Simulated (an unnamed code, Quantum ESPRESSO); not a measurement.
# Band offsets of the CuI/MgSe(110) superlattice, 5 + 5 layers, a = 5.914 Å, part 4 of 8

Aim: valence and conduction offsets of the CuI/MgSe(110) superlattice, 5 + 5 layers, a = 5.914 Å from the line-up of mean potentials.

Quantum ESPRESSO 7.5; plane-wave DFT, LDA, GBRV ultrasoft pseudopotentials; cross-check by the unnamed code with PAW datasets.

So far. Step 3 (SCF with pw.x of bulk CuI): The run needed 19 iterations to bring the estimated error under 1e-07 Ry.

## (7) SCF with pw.x of bulk MgSe

System of this step: MgSe, zinc blende at a = 5.914 Å. Symmetry: F-43m, No. 216, cubic system. Conventional cell: a = 5.914 Å, b = 5.914 Å, c = 5.914 Å, α = 90.00°, β = 90.00°, γ = 90.00°. Nearest to Mg lie 4 Se at 2.56 Å. Nearest to Se lie 4 Mg at 2.56 Å. Farther neighbours and most contacts between anions are not listed.

b.in reads:

```
&control
  prefix = 'b'
  outdir = './out'
  pseudo_dir = './pseudo'
  calculation = 'scf'
  tprnfor = .true.
/
&system
  ibrav = 0
  nat = 4
  ntyp = 2
  ecutwfc = 40
  ecutrho = 200
  occupations = 'smearing'
  smearing = 'fd'
  degauss = 0.002
/
&electrons
  conv_thr = 1e-07
  mixing_beta = 0.5
  electron_maxstep = 120
/
ATOMIC_SPECIES
  Mg  24.3050  mg_lda_v1.4.uspp.F.UPF
  Se  78.9710  se_lda_v1.uspp.F.UPF
CELL_PARAMETERS angstrom
  5.91400000000000 0.00000000000000 0.00000000000000
  0.00000000000000 4.18182950393724 0.00000000000000
  0.00000000000000 0.00000000000000 4.18182950393724
ATOMIC_POSITIONS crystal
  Mg  0.000000000000 0.000000000000 0.000000000000
  Se  0.250000000000 0.500000000000 0.000000000000
  Mg  0.500000000000 0.500000000000 0.500000000000
  Se  0.750000000000 0.000000000000 0.500000000000
K_POINTS automatic
  6 8 8 0 0 0
```

Run with:

```sh
OMP_NUM_THREADS=1 mpirun -n 4 pw.x -nk 4 -in b.in > b.out
```

The program printed:

```text
[banner, memory and clock lines left out]
Program PWSCF v.7.5 starts

          URL

     Found identity + ( -0.5000 -0.5000 -0.5000) symmetry
     This is a supercell, fractional translations are disabled
     Message from routine setup:
     using ibrav=0 with symmetry is DISCOURAGED, use correct ibrav instead

     G-vector sticks info

     bravais-lattice index     =            0
     lattice parameter (alat)  =      11.1758  a.u.
     unit-cell volume          =     697.9279 (a.u.)^3
     number of atoms/cell      =            4
     number of atomic types    =            2
     number of electrons       =        32.00
     number of Kohn-Sham states=           20
     kinetic-energy cutoff     =      40.0000  Ry
     charge density cutoff     =     200.0000  Ry
     scf convergence threshold =      1.0E-07
     mixing beta               =       0.5000
     number of iterations used =            8  plain     mixing
     Exchange-correlation= SLA  PZ   NOGX NOGC
                           (   1   1   0   0   0   0   0)

     celldm(1)=  11.175840  celldm(2)=   0.000000  celldm(3)=   0.000000
     celldm(4)=   0.000000  celldm(5)=   0.000000  celldm(6)=   0.000000

     crystal axes: (cart. coord. in units of alat)
               a(1) = (   1.000000   0.000000   0.000000 )
               a(2) = (   0.000000   0.707107   0.000000 )
               a(3) = (   0.000000   0.000000   0.707107 )

     reciprocal axes: (cart. coord. in units 2 pi/alat)
               b(1) = (  1.000000  0.000000  0.000000 )
               b(2) = (  0.000000  1.414214  0.000000 )
               b(3) = (  0.000000  0.000000  1.414214 )

     PseudoPot. # 1 for Mg read from file:
     ./pseudo/mg_lda_v1.4.uspp.F.UPF
     Pseudo is Ultrasoft, Zval = 10.0
     Generated by new atomic code, or converted to UPF format
     Using radial grid of  821 points,  7 beta functions with:
                l(1) =   0
                l(2) =   0
                l(3) =   0
                l(4) =   1
                l(5) =   1
                l(6) =   2
                l(7) =   2
     Q(r) pseudized with  8 coefficients,  rinner =    1.200   1.200   1.200
                                                       1.200   1.200

     PseudoPot. # 2 for Se read from file:
     ./pseudo/se_lda_v1.uspp.F.UPF
     Pseudo is Ultrasoft + core correction, Zval =  6.0
     Generated by new atomic code, or converted to UPF format
     Using radial grid of  877 points,  6 beta functions with:
                l(1) =   0
                l(2) =   0
                l(3) =   1
                l(4) =   1
                l(5) =   2
                l(6) =   2
     Q(r) pseudized with  8 coefficients,  rinner =    1.300   1.300   1.300
                                                       1.300   1.300

     atomic species   valence    mass     pseudopotential
     Mg               10.00    24.30500     Mg( 1.00)
     Se                6.00    78.97100     Se( 1.00)

      8 Sym. Ops. (no inversion) found

   Cartesian axes

     site n.     atom                  positions (alat units)
         1        Mg     tau(   1) = (   0.0000000   0.0000000   0.0000000  )
         2        Se     tau(   2) = (   0.2500000   0.3535534   0.0000000  )
         3        Mg     tau(   3) = (   0.5000000   0.3535534   0.3535534  )
         4        Se     tau(   4) = (   0.7500000   0.0000000   0.3535534  )

     number of k points=    60  Fermi-Dirac smearing, width (Ry)=  0.0020
                       cart. coord. in units 2pi/alat
        k(    1) = (   0.0000000   0.0000000   0.0000000), wk =   0.0052083
        k(    2) = (   0.0000000   0.0000000   0.1767767), wk =   0.0208333
        k(    3) = (   0.0000000   0.0000000   0.3535534), wk =   0.0208333
        k(    4) = (   0.0000000   0.0000000   0.5303301), wk =   0.0208333
        k(    5) = (   0.0000000   0.0000000  -0.7071068), wk =   0.0104167
        k(    6) = (   0.0000000   0.1767767   0.1767767), wk =   0.0208333
        k(    7) = (   0.0000000   0.1767767   0.3535534), wk =   0.0416667
        k(    8) = (   0.0000000   0.1767767   0.5303301), wk =   0.0416667
        k(    9) = (   0.0000000   0.1767767  -0.7071068), wk =   0.0208333
        k(   10) = (   0.0000000   0.3535534   0.3535534), wk =   0.0208333
        k(   11) = (   0.0000000   0.3535534   0.5303301), wk =   0.0416667
        k(   12) = (   0.0000000   0.3535534  -0.7071068), wk =   0.0208333
        k(   13) = (   0.0000000   0.5303301   0.5303301), wk =   0.0208333
        k(   14) = (   0.0000000   0.5303301  -0.7071068), wk =   0.0208333
        k(   15) = (   0.0000000  -0.7071068  -0.7071068), wk =   0.0052083
        k(   16) = (   0.1666667   0.0000000   0.0000000), wk =   0.0104167
        k(   17) = (   0.1666667   0.0000000   0.1767767), wk =   0.0416667
        k(   18) = (   0.1666667   0.0000000   0.3535534), wk =   0.0416667
        k(   19) = (   0.1666667   0.0000000   0.5303301), wk =   0.0416667
        k(   20) = (   0.1666667   0.0000000  -0.7071068), wk =   0.0208333
        k(   21) = (   0.1666667   0.1767767   0.1767767), wk =   0.0416667
        k(   22) = (   0.1666667   0.1767767   0.3535534), wk =   0.0833333
        k(   23) = (   0.1666667   0.1767767   0.5303301), wk =   0.0833333
        k(   24) = (   0.1666667   0.1767767  -0.7071068), wk =   0.0416667
        k(   25) = (   0.1666667   0.3535534   0.3535534), wk =   0.0416667
        k(   26) = (   0.1666667   0.3535534   0.5303301), wk =   0.0833333
        k(   27) = (   0.1666667   0.3535534  -0.7071068), wk =   0.0416667
        k(   28) = (   0.1666667   0.5303301   0.5303301), wk =   0.0416667
        k(   29) = (   0.1666667   0.5303301  -0.7071068), wk =   0.0416667
        k(   30) = (   0.1666667  -0.7071068  -0.7071068), wk =   0.0104167
        k(   31) = (   0.3333333   0.0000000   0.0000000), wk =   0.0104167
        k(   32) = (   0.3333333   0.0000000   0.1767767), wk =   0.0416667
        k(   33) = (   0.3333333   0.0000000   0.3535534), wk =   0.0416667
        k(   34) = (   0.3333333   0.0000000   0.5303301), wk =   0.0416667
        k(   35) = (   0.3333333   0.0000000  -0.7071068), wk =   0.0208333
        k(   36) = (   0.3333333   0.1767767   0.1767767), wk =   0.0416667
        k(   37) = (   0.3333333   0.1767767   0.3535534), wk =   0.0833333
        k(   38) = (   0.3333333   0.1767767   0.5303301), wk =   0.0833333
        k(   39) = (   0.3333333   0.1767767  -0.7071068), wk =   0.0416667
        k(   40) = (   0.3333333   0.3535534   0.3535534), wk =   0.0416667
[...]
k = 0.3333 0.0000 0.5303 (  2968 PWs)   bands (ev):

   -70.7590 -70.7590 -38.1958 -38.1956 -38.1947 -38.1946 -38.1945 -38.1945
    -8.4083  -8.2496  -0.2915  -0.0426   1.8851   2.3161   2.5045   2.5550
     6.9998   7.6054   8.9312   9.8726

          k = 0.3333 0.0000-0.7071 (  2986 PWs)   bands (ev):

   -70.7590 -70.7590 -38.1958 -38.1958 -38.1946 -38.1946 -38.1946 -38.1945
    -8.2963  -8.2963  -0.3437  -0.3436   2.2208   2.2208   2.4730   2.4730
     7.2366   7.2366   9.3463   9.3463

          k = 0.3333 0.1768 0.1768 (  2978 PWs)   bands (ev):

   -70.7590 -70.7590 -38.1955 -38.1950 -38.1949 -38.1947 -38.1945 -38.1944
    -8.6170  -8.2817   0.2316   1.0783   1.6126   2.0216   2.2467   2.7268
     7.2456   7.4809   8.6599   9.2960

          k = 0.3333 0.1768 0.3536 (  2982 PWs)   bands (ev):

   -70.7590 -70.7590 -38.1956 -38.1952 -38.1949 -38.1947 -38.1946 -38.1944
    -8.5093  -8.2444   0.0658   0.5535   1.4345   2.1279   2.1547   2.6655
     7.4575   8.0254   8.8660   9.5268

          k = 0.3333 0.1768 0.5303 (  2972 PWs)   bands (ev):

   -70.7590 -70.7590 -38.1957 -38.1956 -38.1948 -38.1947 -38.1946 -38.1945
    -8.3753  -8.2270  -0.2050   0.0116   1.6172   2.2020   2.2522   2.4340
     7.4280   7.9696   8.6589   9.2682

          k = 0.3333 0.1768-0.7071 (  2980 PWs)   bands (ev):

   -70.7590 -70.7590 -38.1958 -38.1957 -38.1947 -38.1947 -38.1946 -38.1946
    -8.2688  -8.2688  -0.2660  -0.2660   1.9827   1.9827   2.3182   2.3182
     7.5539   7.5539   8.9740   8.9740

          k = 0.3333 0.3536 0.3536 (  2994 PWs)   bands (ev):

   -70.7590 -70.7590 -38.1956 -38.1953 -38.1951 -38.1948 -38.1947 -38.1945
    -8.4104  -8.2015   0.1671   0.4322   0.9938   1.7156   2.1588   2.4863
     8.0741   8.1468   8.9093   9.1902

          k = 0.3333 0.3536 0.5303 (  2990 PWs)   bands (ev):

   -70.7590 -70.7590 -38.1957 -38.1956 -38.1951 -38.1948 -38.1947 -38.1946
    -8.2905  -8.1737   0.0286   0.1228   1.0351   1.6036   2.1619   2.1972
     7.6038   7.9104   8.9314   9.4095

          k = 0.3333 0.3536-0.7071 (  2984 PWs)   bands (ev):

   -70.7590 -70.7590 -38.1957 -38.1957 -38.1950 -38.1949 -38.1947 -38.1947
    -8.2005  -8.2005  -0.0656  -0.0656   1.3932   1.3932   2.1025   2.1025
     7.5513   7.5513   9.1553   9.1553

          k = 0.3333 0.5303 0.5303 (  2992 PWs)   bands (ev):

   -70.7590 -70.7589 -38.1956 -38.1956 -38.1952 -38.1950 -38.1948 -38.1947
    -8.1926  -8.1275   0.1376   0.1994   0.7471   1.2931   1.8526   1.9871
     7.2605   7.6555   9.0098   9.4804

          k = 0.3333 0.5303-0.7071 (  2986 PWs)   bands (ev):

   -70.7590 -70.7589 -38.1957 -38.1957 -38.1951 -38.1951 -38.1948 -38.1948
    -8.1293  -8.1293   0.1054   0.1054   1.0627   1.0627   1.7652   1.7652
     7.3266   7.3266   9.0976   9.0976

          k = 0.3333-0.7071-0.7071 (  2988 PWs)   bands (ev):

   -70.7590 -70.7589 -38.1957 -38.1957 -38.1951 -38.1951 -38.1949 -38.1948
    -8.0989  -8.0989   0.1129   0.1129   1.1611   1.1611   1.4694   1.4694
     7.2772   7.2772   8.8824   8.8824

          k =-0.5000 0.0000 0.0000 (  2982 PWs)   bands (ev):

   -70.7590 -70.7590 -38.1951 -38.1950 -38.1946 -38.1946 -38.1946 -38.1946
    -8.5144  -8.5144   0.8876   0.8876   2.2149   2.2149   2.2149   2.2149
     7.3151   7.3151   8.3948   8.3948

          k =-0.5000 0.0000 0.1768 (  2966 PWs)   bands (ev):

   -70.7590 -70.7590 -38.1952 -38.1952 -38.1946 -38.1946 -38.1946 -38.1946
    -8.4837  -8.4837   0.6796   0.6796   2.1919   2.1920   2.2508   2.2508
     7.5013   7.5013   8.7068   8.7068

          k =-0.5000 0.0000 0.3536 (  2976 PWs)   bands (ev):

   -70.7590 -70.7590 -38.1955 -38.1955 -38.1946 -38.1946 -38.1946 -38.1946
    -8.4074  -8.4074   0.1789   0.1789   2.2570   2.2570   2.3412   2.3412
     7.4786   7.4786   9.2358   9.2359

          k =-0.5000 0.0000 0.5303 (  2980 PWs)   bands (ev):

   -70.7590 -70.7590 -38.1958 -38.1957 -38.1946 -38.1946 -38.1945 -38.1945
    -8.3274  -8.3274  -0.2837  -0.2837   2.4027   2.4027   2.4373   2.4373
     7.1178   7.1178   9.4732   9.4733

          k =-0.5000 0.0000-0.7071 (  2952 PWs)   bands (ev):

   -70.7590 -70.7590 -38.1959 -38.1959 -38.1946 -38.1946 -38.1945 -38.1945
    -8.2931  -8.2931  -0.4636  -0.4636   2.4789   2.4789   2.4789   2.4789
     6.9241   6.9241   9.6969   9.6969

          k =-0.5000 0.1768 0.1768 (  2980 PWs)   bands (ev):

   -70.7590 -70.7590 -38.1953 -38.1952 -38.1947 -38.1947 -38.1945 -38.1945
    -8.4536  -8.4536   0.5790   0.5790   1.9074   1.9074   2.4209   2.4209
     7.8343   7.8343   8.8321   8.8321

          k =-0.5000 0.1768 0.3536 (  2986 PWs)   bands (ev):

   -70.7590 -70.7590 -38.1955 -38.1955 -38.1948 -38.1947 -38.1945 -38.1945
    -8.3784  -8.3784   0.2148   0.2148   1.8000   1.8000   2.4946   2.4946
     7.9263   7.9263   9.0522   9.0523

          k =-0.5000 0.1768 0.5303 (  2976 PWs)   bands (ev):

   -70.7590 -70.7590 -38.1957 -38.1957 -38.1947 -38.1947 -38.1945 -38.1945
    -8.2996  -8.2996  -0.2032  -0.2032   1.9559   1.9559   2.4672   2.4672
     7.5641   7.5641   9.1286   9.1286

          k =-0.5000 0.1768-0.7071 (  2984 PWs)   bands (ev):

   -70.7590 -70.7590 -38.1958 -38.1958 -38.1947 -38.1946 -38.1946 -38.1946
    -8.2658  -8.2658  -0.3744  -0.3744   2.1039   2.1040   2.3920   2.3920
     7.3970   7.3970   9.0888   9.0888

          k =-0.5000 0.3536 0.3536 (  3012 PWs)   bands (ev):

   -70.7590 -70.7590 -38.1955 -38.1955 -38.1950 -38.1949 -38.1945 -38.1945
    -8.3060  -8.3060   0.2182   0.2182   1.3162   1.3162   2.4555   2.4555
     8.2586   8.2586   9.0944   9.0944

          k =-0.5000 0.3536 0.5303 (  2988 PWs)   bands (ev):

   -70.7590 -70.7590 -38.1956 -38.1956 -38.1950 -38.1949 -38.1946 -38.1946
    -8.2304  -8.2304   0.0097   0.0097   1.2861   1.2861   2.2716   2.2716
     8.1094   8.1094   8.8778   8.8778

          k =-0.5000 0.3536-0.7071 (  2988 PWs)   bands (ev):

   -70.7590 -70.7590 -38.1957 -38.1957 -38.1950 -38.1949 -38.1947 -38.1947
    -8.1980  -8.1980  -0.1251  -0.1251   1.4094   1.4094   2.1235   2.1235
     8.1623   8.1623   8.5498   8.5498

          k =-0.5000 0.5303 0.5303 (  3004 PWs)   bands (ev):

   -70.7590 -70.7589 -38.1956 -38.1956 -38.1952 -38.1951 -38.1947 -38.1947
    -8.1583  -8.1583   0.1986   0.1986   0.8928   0.8928   1.9356   1.9356
     8.0188   8.0188   9.2686   9.2686

          k =-0.5000 0.5303-0.7071 (  3004 PWs)   bands (ev):

   -70.7590 -70.7589 -38.1956 -38.1956 -38.1952 -38.1951 -38.1948 -38.1948
    -8.1275  -8.1275   0.1892   0.1892   0.9245   0.9245   1.7069   1.7069
     7.9965   7.9965   9.2735   9.2736

          k =-0.5000-0.7071-0.7071 (  2960 PWs)   bands (ev):

   -70.7590 -70.7589 -38.1956 -38.1956 -38.1952 -38.1952 -38.1949 -38.1948
    -8.0973  -8.0973   0.2976   0.2976   0.9006   0.9006   1.3988   1.3988
     7.9272   7.9273   9.9462   9.9464

     the Fermi energy is     3.8709 ev

!    total energy              =    -336.86278809 Ry
     estimated scf accuracy    <          4.2E-09 Ry
     smearing contrib. (-TS)   =       0.00000000 Ry
     internal energy E=F+TS    =    -336.86278809 Ry

     The total energy is F=E-TS. E is the sum of the following terms:
     one-electron contribution =    -233.42267985 Ry
     hartree contribution      =     116.97345167 Ry
     xc contribution           =     -91.60471168 Ry
     ewald contribution        =    -128.80884823 Ry

     convergence has been achieved in   7 iterations

     Forces acting on atoms (cartesian axes, Ry/au):

     atom    1 type  1   force =     0.00000000    0.00000000    0.00000000
     atom    2 type  2   force =     0.00000147    0.00000000    0.00000000
     atom    3 type  1   force =     0.00000000    0.00000000    0.00000000
     atom    4 type  2   force =    -0.00000147    0.00000000    0.00000000

     Total force =     0.000002     Total SCF correction =     0.000020
     SCF correction compared to forces is large: reduce conv_thr to get better values

     XML data file, charge density, pseudopotentials, collected wavefunctions

```

Numbers from this step:

| Quantity | Value |
| --- | --- |
| free energy | -4583.2517 eV |
| Fermi energy | 3.871 eV |

[end of part 4 of 8]

[Logs are printed without paths, hosts, clocks, repeated set-up lines and the standing remarks that a program may print on its own settings, such as how far it seeks lower states.]

[Hosts, paths, dates, database ids (printed as entryN), source tags and the programs' standing remarks are cut or masked in the printed files.]

[Maps of the electrostatic potential energy from the unnamed code leave out the sawtooth potential of an applied field or a dipole correction, so their vacuum need not be flat; planar profiles and work functions include it.]
